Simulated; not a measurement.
**Simulated STM of V(100)-c(2x2)-In, hollow site**

What would an STM show on V(100)-c(2x2)-In, hollow site at several biases?

Calculated with an electronic-structure code; plane-wave DFT, PBE, built-in PAW, in the first sound run; inputs show where later runs differ.

## 1. Starting point

The cell holds 11 atoms: 10 V and 1 In. Cell: a = 4.271 Å, b = 4.271 Å, c = 25.159 Å, α = 90.0°, β = 90.0°, γ = 90.0°. Vacuum lies along c.

## 2. Relaxing the slab

The structure is relaxed first, because levels and dipoles at a surface follow the positions of the outer atoms.

input.yaml

```yaml
crystal:
  lattice:
    - [4.2709249584, 0.0, 0.0]
    - [0.0, 4.2709249584, 0.0]
    - [0.0, 0.0, 25.1590563938]
  atoms:
    - { symbol: V, position: [0.0, 0.0, 0.3378505087] }
    - { symbol: V, position: [0.5, 0.5, 0.3378505087] }
    - { symbol: V, position: [0.0, 0.5, 0.3978686578] }
    - { symbol: V, position: [0.5, 0.0, 0.3978686578] }
    - { symbol: V, position: [0.0, 0.0, 0.457886807] }
    - { symbol: V, position: [0.5, 0.5, 0.457886807] }
    - { symbol: V, position: [0.0, 0.5, 0.5179049562] }
    - { symbol: V, position: [0.5, 0.0, 0.5179049562] }
    - { symbol: V, position: [0.0, 0.0, 0.5779231054] }
    - { symbol: V, position: [0.5, 0.5, 0.5779231054] }
    - { symbol: In, position: [0.5, 0.0, 0.6621494913] }
kpoints:
  mp_grid: { grid: [7, 7, 1] }
hamiltonian:
  xc: pbe
scf:
  occupations: { method: fermi_dirac, width: 0.1 }
  convergence: { dr2_threshold: 1.0e-08 }
efield:
  axis: 3
  dipole_correction: true
  ramp_position: 0.97
  ramp_width: 0.06
relax:
  f_tol: 0.015
  max_steps: 90
  constraints: [{ sites: [0, 1, 2, 3] }]
output:
  write_potential: true
  write_density: true
  volumetric_format: npy
```

Launch:

```console
> dft run input.yaml --threads 4 --pin off --max-ram 6144MiB --backend cpu --events-out ev --progress --plain --runs-dir out
```

Numbers of over 12 decimals in the logs are rounded to 6 here.

What it wrote:

```text
Engine: dft, aarch64-unknown-linux-gnu
Pseudopotentials: kind: paw
Pseudopotential: V, paw, valence charge 13, recommended cutoff 420 eV (normal), V.paw
Pseudopotential: In, paw, valence charge 13, recommended cutoff 420 eV (normal), In.paw
Functional definition: PBE
  parameter kappa = 0.804
  parameter beta = 0.066725
  exchange = pbe_x(kappa = kappa, mu = beta*pi^2/3)
  correlation = pbe_c(beta = beta)
Crystal: 11 atoms, lattice volume = 458.921 Å³
Basis set: ecut = 420 eV, 8901 PW (Γ), exchange–correlation on 60×60×360 points (8 copies of the dense FFT grid, shifted against one another)
Bands: 86, of which v1, the nominal top of the filled ones, is band 72 counted from 1 (71 counted from 0)
Symmetry: 8 space group operations
Space group: P4mm (ITA 99), of the structure as read, at distance tolerance 7.7e-5 Å
k-points: 10 of 49
Non-local potential: V, projectors of the file, l = 0: 3, l = 1: 2, l = 2: 3, l = 3: 1
Non-local potential: In, projectors of the file, l = 0: 2, l = 1: 2, l = 2: 2, l = 3: 2
PAW form: soft (Blöchl's): semilocal exchange-correlation on the pseudo side does not see the compensation charge
PAW one-centre angular grid: V, 590 points (default); XC on 64 Gauss nodes
PAW one-centre angular grid: In, 590 points (default); XC on 64 Gauss nodes
Initial density: superposition of atomic densities (neutral atoms: chi_scale 0, normalization atom), corrected by the library's trained network
Initial wavefunctions: pseudopotential atomic-orbital guess
Functional: x = pbe(κ = 0.804, μ = 0.219515), c = pbe(β = 0.066725)
SCF iter   1: F=—  HF=-34716.634899 eV  |F-HF|=—  |Δ(HF+E_count)|=         —  Δρ=1.75e-2  dr2=1.09e1  ethr=1.77e-3  p=0.003 e·Å  D=1.01e-3 V/Å  ΔV_dip=-0.03 eV  dr2_dipole=3.38e0  V_vac-E_F(+/−)=3.95/3.98 eV  ⟨swp⟩=9.7  Hψ=3580  notcnv=0
efield: sawtooth ramp at fractional position 0.9700 (set: `efield.ramp_position`, or a place that a band, a saddle search or an elastic batch's reference lends), width 0.0600; the density the first Hamiltonian is built on has a dipole p = 0.003 e·Å; the dipole correction subtracts the counter field D = 1.01e-3 V/Å, which shifts the + side's vacuum level by -0.03 eV against the − side's; the planar-averaged density in the ramp window peaks in size at 3.8e-5 e/Å³
preconditioner: auto → LDOS  [metal: Δε(μ)=0.012 eV  Ē_g=4.533 eV  σ=0.100 eV  W_gap=0.03  n_scr=96 (ndim 8)  ℏωp=13.8 eV  f_vac=0.552  D(μ)=19.02/eV (n_scr^D=156)  β→1.0]
SCF iter   2: F=—  HF=-34716.529616 eV  |F-HF|=—  |Δ(HF+E_count)|=   1.05e-1  Δρ=4.24e-3  dr2=1.44e-1  ethr=1.77e-3  p=-0.022 e·Å  D=-8.59e-3 V/Å  ΔV_dip=0.22 eV  dr2_dipole=2.84e-2  V_vac-E_F(+/−)=4.01/3.79 eV  ⟨swp⟩=2.0  Hψ=1055  notcnv=0
SCF iter   3: F=—  HF=-34716.525596 eV  |F-HF|=—  |Δ(HF+E_count)|=   4.02e-3  Δρ=2.93e-3  dr2=6.85e-2  ethr=1.01e-4  p=-0.016 e·Å  D=-6.20e-3 V/Å  ΔV_dip=0.16 eV  dr2_dipole=6.94e-3  V_vac-E_F(+/−)=3.98/3.82 eV  ⟨swp⟩=2.9  Hψ=1814  notcnv=0
SCF iter   4: F=—  HF=-34716.521452 eV  |F-HF|=—  |Δ(HF+E_count)|=   4.14e-3  Δρ=6.35e-4  dr2=4.39e-3  ethr=4.79e-5  p=-0.014 e·Å  D=-5.47e-3 V/Å  ΔV_dip=0.14 eV  dr2_dipole=2.35e-4  V_vac-E_F(+/−)=3.96/3.83 eV  ⟨swp⟩=1.8  Hψ=915  notcnv=0
SCF iter   5: F=—  HF=-34716.521705 eV  |F-HF|=—  |Δ(HF+E_count)|=   2.53e-4  Δρ=1.82e-4  dr2=2.58e-4  ethr=3.07e-6  p=-0.012 e·Å  D=-4.79e-3 V/Å  ΔV_dip=0.12 eV  dr2_dipole=4.19e-5  V_vac-E_F(+/−)=3.95/3.83 eV  ⟨swp⟩=2.1  Hψ=1073  notcnv=0
SCF iter   6: F=—  HF=-34716.521734 eV  |F-HF|=—  |Δ(HF+E_count)|=   2.96e-5  Δρ=5.38e-5  dr2=2.44e-5  ethr=1.80e-7  p=-0.011 e·Å  D=-4.34e-3 V/Å  ΔV_dip=0.11 eV  dr2_dipole=7.02e-6  V_vac-E_F(+/−)=3.95/3.84 eV  ⟨swp⟩=2.6  Hψ=1256  notcnv=0
SCF iter   7: F=—  HF=-34716.521902 eV  |F-HF|=—  |Δ(HF+E_count)|=   1.67e-4  Δρ=2.80e-5  dr2=6.10e-6  ethr=1.70e-8  p=-0.010 e·Å  D=-4.10e-3 V/Å  ΔV_dip=0.10 eV  dr2_dipole=1.77e-6  V_vac-E_F(+/−)=3.95/3.85 eV  ⟨swp⟩=3.0  Hψ=1337  notcnv=0
SCF iter   8: F=—  HF=-34716.521788 eV  |F-HF|=—  |Δ(HF+E_count)|=   1.13e-4  Δρ=1.48e-5  dr2=1.85e-6  ethr=4.27e-9  p=-0.010 e·Å  D=-3.97e-3 V/Å  ΔV_dip=0.10 eV  dr2_dipole=3.08e-8  V_vac-E_F(+/−)=3.95/3.85 eV  ⟨swp⟩=2.2  Hψ=1181  notcnv=0
SCF iter   9: F=—  HF=-34716.521788 eV  |F-HF|=—  |Δ(HF+E_count)|=   2.31e-8  Δρ=5.40e-6  dr2=4.51e-7  ethr=1.29e-9  p=-0.010 e·Å  D=-3.92e-3 V/Å  ΔV_dip=0.10 eV  dr2_dipole=7.45e-8  V_vac-E_F(+/−)=3.95/3.85 eV  ⟨swp⟩=2.2  Hψ=1128  notcnv=0
SCF iter  10: F=—  HF=-34716.521789 eV  |F-HF|=—  |Δ(HF+E_count)|=   1.33e-7  Δρ=1.81e-6  dr2=9.14e-8  ethr=3.15e-10  p=-0.010 e·Å  D=-3.91e-3 V/Å  ΔV_dip=0.10 eV  dr2_dipole=2.38e-8  V_vac-E_F(+/−)=3.95/3.85 eV  ⟨swp⟩=1.9  Hψ=982  notcnv=0
SCF iter  11: F=—  HF=-34716.521789 eV  |F-HF|=—  |Δ(HF+E_count)|=   3.48e-8  Δρ=1.40e-6  dr2=1.20e-8  ethr=6.39e-11  p=-0.010 e·Å  D=-3.90e-3 V/Å  ΔV_dip=0.10 eV  dr2_dipole=4.56e-11  V_vac-E_F(+/−)=3.95/3.85 eV  ⟨swp⟩=2.2  Hψ=1230  notcnv=0
SCF iter  12: F=-34716.521789 eV  HF=-34716.521789 eV  |F-HF|=6.33e-10  |Δ(HF+E_count)|=   2.74e-9  Δρ=3.15e-7  dr2=1.52e-9  ethr=6.99e-12  p=-0.010 e·Å  D=-3.90e-3 V/Å  ΔV_dip=0.10 eV  dr2_dipole=2.41e-10  V_vac-E_F(+/−)=3.95/3.85 eV  ⟨swp⟩=10.0  Hψ=5427  notcnv=0
SCF 1 converged in 12 iterations: F = -34716.521789 eV  dr2 = 1.52e-9
  greatest PAW one-centre occupation: 1.000 electrons in one spin orbital (limit 2), on the V atom at site 2 (counted from 0), in its partial waves of l = 0
relax step   1: F+E_penalty+E_count = -34716.52178863 eV  Δ(F+E_penalty+E_count) = +0.000e0 eV  max|allowed force component| = 7.740e-1 eV/Å  Δτ_max = 0.0000 Å  (12 SCF iters, accepted)
Initial density: handed on by an earlier stage of this run
Initial wavefunctions: those handed on with the density
iter 1 solved again at ethr=2.17e-3 eV; its pass at ethr=3.10e-3 eV (dr2=3.10e0 eV) is discarded
SCF iter   1: F=—  HF=-34716.848148 eV  |F-HF|=—  |Δ(HF+E_count)|=         —  Δρ=1.26e-2  dr2=3.14e0  ethr=2.17e-3  p=-0.010 e·Å  D=-3.90e-3 V/Å  ΔV_dip=0.10 eV  dr2_dipole=1.20e-1  V_vac-E_F(+/−)=4.02/3.92 eV  ⟨swp⟩=1.1  Hψ=2790  notcnv=0
efield: sawtooth ramp at fractional position 0.9700 (set: `efield.ramp_position`, or a place that a band, a saddle search or an elastic batch's reference lends), width 0.0600; the density the first Hamiltonian is built on has a dipole p = -0.010 e·Å; the dipole correction subtracts the counter field D = -3.90e-3 V/Å, which shifts the + side's vacuum level by +0.10 eV against the − side's; the planar-averaged density in the ramp window peaks in size at 5.0e-6 e/Å³
[...]
SCF iter   9: F=—  HF=-34716.797759 eV  |F-HF|=—  |Δ(HF+E_count)|=   9.39e-5  Δρ=4.71e-6  dr2=1.70e-7  ethr=7.00e-10  p=-0.026 e·Å  D=-1.03e-2 V/Å  ΔV_dip=0.26 eV  dr2_dipole=1.47e-8  V_vac-E_F(+/−)=4.10/3.84 eV  ⟨swp⟩=2.6  Hψ=1442  notcnv=0
SCF iter  10: F=—  HF=-34716.797759 eV  |F-HF|=—  |Δ(HF+E_count)|=   1.30e-7  Δρ=1.80e-6  dr2=2.17e-8  ethr=1.19e-10  p=-0.026 e·Å  D=-1.03e-2 V/Å  ΔV_dip=0.26 eV  dr2_dipole=4.06e-10  V_vac-E_F(+/−)=4.10/3.84 eV  ⟨swp⟩=2.7  Hψ=1509  notcnv=0
SCF iter  11: F=-34716.797759 eV  HF=-34716.797759 eV  |F-HF|=9.82e-10  |Δ(HF+E_count)|=   3.74e-9  Δρ=1.21e-6  dr2=9.79e-9  ethr=6.99e-12  p=-0.026 e·Å  D=-1.03e-2 V/Å  ΔV_dip=0.26 eV  dr2_dipole=2.27e-12  V_vac-E_F(+/−)=4.10/3.84 eV  ⟨swp⟩=10.2  Hψ=5817  notcnv=0
SCF 3 converged in 11 iterations: F = -34716.797759 eV  dr2 = 9.79e-9
relax step   3: F+E_penalty+E_count = -34716.79775912 eV  Δ(F+E_penalty+E_count) = -6.903e-2 eV  max|allowed force component| = 9.265e-2 eV/Å  Δτ_max = 0.1942 Å  (11 SCF iters, accepted)
[...]
relax step   4: F+E_penalty+E_count = -34716.79872523 eV  Δ(F+E_penalty+E_count) = -9.661e-4 eV  max|allowed force component| = 4.108e-2 eV/Å  Δτ_max = 0.0203 Å  (9 SCF iters, accepted)
[...]
relax step   5: F+E_penalty+E_count = -34716.79906643 eV  Δ(F+E_penalty+E_count) = -3.412e-4 eV  max|allowed force component| = 1.645e-2 eV/Å  Δτ_max = 0.0141 Å  (8 SCF iters, accepted)
SCF iter   1: F=—  HF=-34716.799394 eV  |F-HF|=—  |Δ(HF+E_count)|=         —  Δρ=7.95e-4  dr2=1.56e-2  ethr=1.78e-4  p=-0.025 e·Å  D=-9.91e-3 V/Å  ΔV_dip=0.25 eV  dr2_dipole=1.62e-3  V_vac-E_F(+/−)=4.09/3.84 eV  ⟨swp⟩=1.2  Hψ=1074  notcnv=0
efield: sawtooth ramp at fractional position 0.9700 (set: `efield.ramp_position`, or a place that a band, a saddle search or an elastic batch's reference lends), width 0.0600; the density the first Hamiltonian is built on has a dipole p = -0.025 e·Å; the dipole correction subtracts the counter field D = -9.91e-3 V/Å, which shifts the + side's vacuum level by +0.25 eV against the − side's; the planar-averaged density in the ramp window peaks in size at 3.7e-6 e/Å³
preconditioner: auto → LDOS  [metal: Δε(μ)=0.010 eV  Ē_g=4.643 eV  σ=0.100 eV  W_gap=0.02  n_scr=96 (ndim 8)  ℏωp=13.8 eV  f_vac=0.565  D(μ)=16.47/eV (n_scr^D=132)  β→1.0]
SCF iter   2: F=—  HF=-34716.799046 eV  |F-HF|=—  |Δ(HF+E_count)|=   3.47e-4  Δρ=2.83e-4  dr2=1.10e-3  ethr=1.09e-5  p=-0.025 e·Å  D=-1.00e-2 V/Å  ΔV_dip=0.25 eV  dr2_dipole=3.69e-8  V_vac-E_F(+/−)=4.09/3.84 eV  ⟨swp⟩=1.1  Hψ=991  notcnv=0
SCF iter   3: F=—  HF=-34716.799054 eV  |F-HF|=—  |Δ(HF+E_count)|=   8.05e-6  Δρ=9.58e-5  dr2=1.18e-4  ethr=7.70e-7  p=-0.025 e·Å  D=-9.94e-3 V/Å  ΔV_dip=0.25 eV  dr2_dipole=1.04e-5  V_vac-E_F(+/−)=4.09/3.84 eV  ⟨swp⟩=2.0  Hψ=1155  notcnv=0
SCF iter   4: F=—  HF=-34716.799053 eV  |F-HF|=—  |Δ(HF+E_count)|=   1.60e-6  Δρ=3.22e-5  dr2=9.05e-6  ethr=8.26e-8  p=-0.025 e·Å  D=-9.94e-3 V/Å  ΔV_dip=0.25 eV  dr2_dipole=6.35e-7  V_vac-E_F(+/−)=4.09/3.84 eV  ⟨swp⟩=2.1  Hψ=1161  notcnv=0
SCF iter   5: F=—  HF=-34716.799165 eV  |F-HF|=—  |Δ(HF+E_count)|=   1.12e-4  Δρ=7.94e-6  dr2=6.03e-7  ethr=6.33e-9  p=-0.025 e·Å  D=-9.94e-3 V/Å  ΔV_dip=0.25 eV  dr2_dipole=1.52e-7  V_vac-E_F(+/−)=4.09/3.84 eV  ⟨swp⟩=2.8  Hψ=1228  notcnv=0
SCF iter   6: F=—  HF=-34716.799165 eV  |F-HF|=—  |Δ(HF+E_count)|=   5.83e-8  Δρ=2.48e-6  dr2=6.08e-8  ethr=4.22e-10  p=-0.025 e·Å  D=-9.93e-3 V/Å  ΔV_dip=0.25 eV  dr2_dipole=1.17e-8  V_vac-E_F(+/−)=4.09/3.84 eV  ⟨swp⟩=2.5  Hψ=1175  notcnv=0
SCF iter   7: F=—  HF=-34716.799165 eV  |F-HF|=—  |Δ(HF+E_count)|=   4.41e-8  Δρ=1.21e-6  dr2=1.51e-8  ethr=6.99e-12  p=-0.025 e·Å  D=-9.93e-3 V/Å  ΔV_dip=0.25 eV  dr2_dipole=1.72e-10  V_vac-E_F(+/−)=4.09/3.84 eV  ⟨swp⟩=10.6  Hψ=6158  notcnv=0
SCF iter   8: F=-34716.799165 eV  HF=-34716.799165 eV  |F-HF|=2.90e-9  |Δ(HF+E_count)|=   1.51e-8  Δρ=4.66e-7  dr2=1.99e-9  ethr=6.99e-12  p=-0.025 e·Å  D=-9.93e-3 V/Å  ΔV_dip=0.25 eV  dr2_dipole=1.27e-11  V_vac-E_F(+/−)=4.09/3.84 eV  ⟨swp⟩=9.4  Hψ=5215  notcnv=0
SCF 6 converged in 8 iterations: F = -34716.799165 eV  dr2 = 1.99e-9
relax step   6: F+E_penalty+E_count = -34716.79916496 eV  Δ(F+E_penalty+E_count) = -9.853e-5 eV  max|allowed force component| = 7.013e-4 eV/Å  Δτ_max = 0.0045 Å  (8 SCF iters, accepted)
NSCF: frozen V_eff on 10 k-points
the band table was solved once a step of the walk had ended and its energy, with any forces and stress, was formed, with the checks that follow a solve (3843 applications of the Hamiltonian). They found nothing against the state; the energy, forces and stress were not computed again (output.eigenvalues in the input reference)
SCF converged after 8 iterations
Free energy (F): -34716.799165 eV
Harris-Foulkes:  -34716.799165 eV  (|F-HF|=2.90e-9)
Internal energy: -34716.253165 eV  (E = F + TS)
E sigma→0 (E₀):  -34716.526165 eV
Entropy (-TS):   -0.546000 eV (-49.636 meV/atom)
Fermi energy:    3.002336 eV
Dipole field:    D = -0.009930 V/Å  (p = -0.025185 e·Å, saw-weighted, corrected)
Work function:   Φ+ = 4.0921 eV   Φ− = 3.8422 eV
Levels:          The Fermi level and band energies are counted from a zero that moves with the ramp; work functions are not
--- Per-component energies (eV) ---
  E_band       = -3340.783576
  E_kinetic    = 3590.471094
  E_local      = -199910.303171  (includes V_loc(G=0)·N_el)
  E_nonlocal   = -82.187383
  E_hartree    = 98541.727128
  E_xc         = -1511.427048
  E_vxc        = -1741.330841  (∫ρ·V_xc dr)
  E_paw        = -15281.570624  (= ΣΔE_a)
  E_vpaw       = -2279.910918  (= ΣTr[D̂ρ^β])
  E_aug_tail   = 0.002710  (compensation charges beyond the density's cutoff)
  E_efield     = 0.000125  (sawtooth field / dipole correction)
  E_vefield    = -0.973356  (∫n·V_field dr)
  E_ewald      = 79937.034004
  E_smearing   = -0.546000  (= −TS)
  E_closure    = -0.000000  (closes the sum)
  Σ components = -34716.799165   (vs F -34716.799165, Δ=0.00e0)
--- Forces (eV/Å), atoms counted from 1 ---
  atom   1  V      0.00000000     0.00000000     1.21475271
  atom   2  V      0.00000000     0.00000000     1.21475271
  atom   3  V      0.00000000     0.00000000    -1.20332741
  atom   4  V     -0.00000000     0.00000000    -1.22369563
  atom   5  V      0.00000000     0.00000000    -0.00039843
  atom   6  V     -0.00000000     0.00000000    -0.00039843
  atom   7  V      0.00000000     0.00000000     0.00005374
  atom   8  V     -0.00000000     0.00000000    -0.00040151
  atom   9  V      0.00000000     0.00000000    -0.00031213
  atom  10  V     -0.00000000     0.00000000    -0.00031213
  atom  11  In     0.00000000     0.00000000    -0.00070133
  max |Σ_I F_I| component: 1.22e-5 eV/Å
--- Band table (eV; the first three rows and the last of 10) ---
  k-point 0: bands = [... 68 lower, 3.2351, 3.2522, 3.2522, 3.4041, 3.4041, 3.6289, 3.6289, 3.7150, ... 10 higher]
  k-point 1: bands = [... 68 lower, 2.9626, 3.1146, 3.2061, 3.3091, 3.3877, 3.4722, 3.5477, 3.6426, ... 10 higher]
  k-point 2: bands = [... 68 lower, 2.6608, 2.7427, 2.8863, 2.9186, 3.1758, 3.2639, 3.2987, 3.5487, ... 10 higher]
  k-point 9: bands = [... 68 lower, 2.7186, 2.7703, 2.8037, 2.9729, 3.3310, 3.4558, 3.4887, 3.5553, ... 10 higher]
--- Relaxed structure (6 steps of the walk, 6 accepted, 0 SCFs on fresh bases) ---
  F+E_penalty+E_count = -34716.79916496 eV   max|allowed force component| = 7.013e-4 eV/Å
  atoms:
    - { symbol: V, position: [0.0, 0.0, 0.3378505087] }
    - { symbol: V, position: [0.5, 0.5, 0.3378505087] }
    - { symbol: V, position: [0.0, 0.5, 0.3978686578] }
    - { symbol: V, position: [0.5, 0.0, 0.3978686578] }
    - { symbol: V, position: [0, 0.0, 0.455901] }
    - { symbol: V, position: [0.5, 0.5, 0.455901] }
    - { symbol: V, position: [0, 0.5, 0.515461] }
    - { symbol: V, position: [0.5, 0.0, 0.518059] }
    - { symbol: V, position: [0, 0.0, 0.568159] }
    - { symbol: V, position: [0.5, 0.5, 0.568159] }
    - { symbol: In, position: [0.5, 0.0, 0.647152] }
```

Wall time 74 s (4 threads of Arm Neoverse V2, shared host); peak memory 1.2 GiB.

This run has no spin polarisation, although V can carry a moment.

Step by step:

```
step  energy less that of the first step (eV)  largest force component (eV/Å)
   1                                   0.0000                          0.7740
   2                                  -0.2069                          0.5307
   3                                  -0.2760                          0.0926
   4                                  -0.2769                          0.0411
   5                                  -0.2773                          0.0164
   6                                  -0.2774                          0.0007
```

The run keeps the 8 symmetry operations that it works with, so distortions that break them were not tested.

The atoms that moved most (Å):

```
atom     dx     dy      dz  length
In11  0.000  0.000  -0.377   0.377
  V9  0.000  0.000  -0.246   0.246
 V10  0.000  0.000  -0.246   0.246
  V7  0.000  0.000  -0.061   0.061
  V6  0.000  0.000  -0.050   0.050
  V5  0.000  0.000  -0.050   0.050
```

This step gave:

- energy at zero smearing: -34716.5262 eV
- work function, upper face: 4.092 eV
- work function, lower face: 3.842 eV
- dipole along the normal: -0.02518 e·Å
- step between the vacuum levels: 0.2498 eV

The relaxation took 6 steps and lowered the energy by 0.28 eV; the largest force on the free atoms ends at 7.0e-4 eV/Å.

The work function of the upper face is 4.09 eV.

(Part 1 of 3 ends here.)

[Logs are printed without paths, hosts, clocks, repeated set-up lines and the standing remarks that a program may print on its own settings, such as how far it seeks lower states.]

[Hosts, paths, dates, database ids (printed as entryN), source tags and the programs' standing remarks are cut or masked in the printed files.]
